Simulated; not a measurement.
Records of electronic-structure calculations.

### CrGe2As4 monolayer in a perpendicular field

The cell holds 7 atoms: 4 As, 2 Ge and 1 Cr. Its edges and angles: a = 3.670 Å, b = 3.670 Å, c = 27.959 Å, α = 90.0°, β = 90.0°, γ = 120.0°. Vacuum lies along c.

```xyz
7
Lattice="3.6701 0.0000 0.0000 -1.8350 3.1784 0.0000 0.0000 0.0000 27.9587" Properties=species:S:1:pos:R:3
As    0.0000    0.0000    9.0000
Ge    0.0000    2.1189   10.1801
As    0.0000    2.1189   12.6242
Cr    0.0000    0.0000   13.9794
As    0.0000    2.1189   15.3345
Ge    0.0000    2.1189   17.7787
As    0.0000    0.0000   18.9587
```

| Item | Value |
| --- | --- |
| method | plane-wave DFT, PBE-D3(BJ), built-in PAW (and 1 further level or step) |
| program | unnamed code |
| settings of one run | cutoff 420 eV, 12×12×1 k-mesh, smearing width 0.02585 eV, collinear spin, 1 layers, stack CrGe2As4 monolayer, starting moments -0.01 0.01 -0.11 2.06 -0.11 0.01 -0.01 μB |
| cost | 4 runs, 7 min in all on 4 threads of Intel Xeon Platinum 8375C at 2.90GHz (Ice Lake), shared host (the runs of this entry) |
| notes | The run is spin-polarised, with a total moment of 1.96 μB a cell (absolute 2.77). The program’s warnings: dispersion switch in reach and xc potential rough in thin density. Spin-orbit coupling is left out. The outer anions sit over the metal atoms, one of several polytypes of such layers and not the lowest for every compound. |
| gap without field | none |
| work function, upper face | 4.78 eV |
| equivalent conductor thickness, atoms held | 12.2 Å |

The induced dipole equals that of a perfect conductor 12.19 Å thick, while the outer atoms lie 9.96 Å apart. There is no gap over 0.03 eV, with or without the field. For an open d or f shell that can be the fault of a semilocal functional without a Hubbard term.

[Logs are printed without paths, hosts, clocks, repeated set-up lines and the standing remarks that a program may print on its own settings, such as how far it seeks lower states.]

[Hosts, paths, dates, database ids (printed as entryN), source tags and the programs' standing remarks are cut or masked in the printed files.]

[Maps of the electrostatic potential energy from the program leave out the sawtooth potential of an applied field or a dipole correction, so their vacuum need not be flat; planar profiles and work functions include it.]
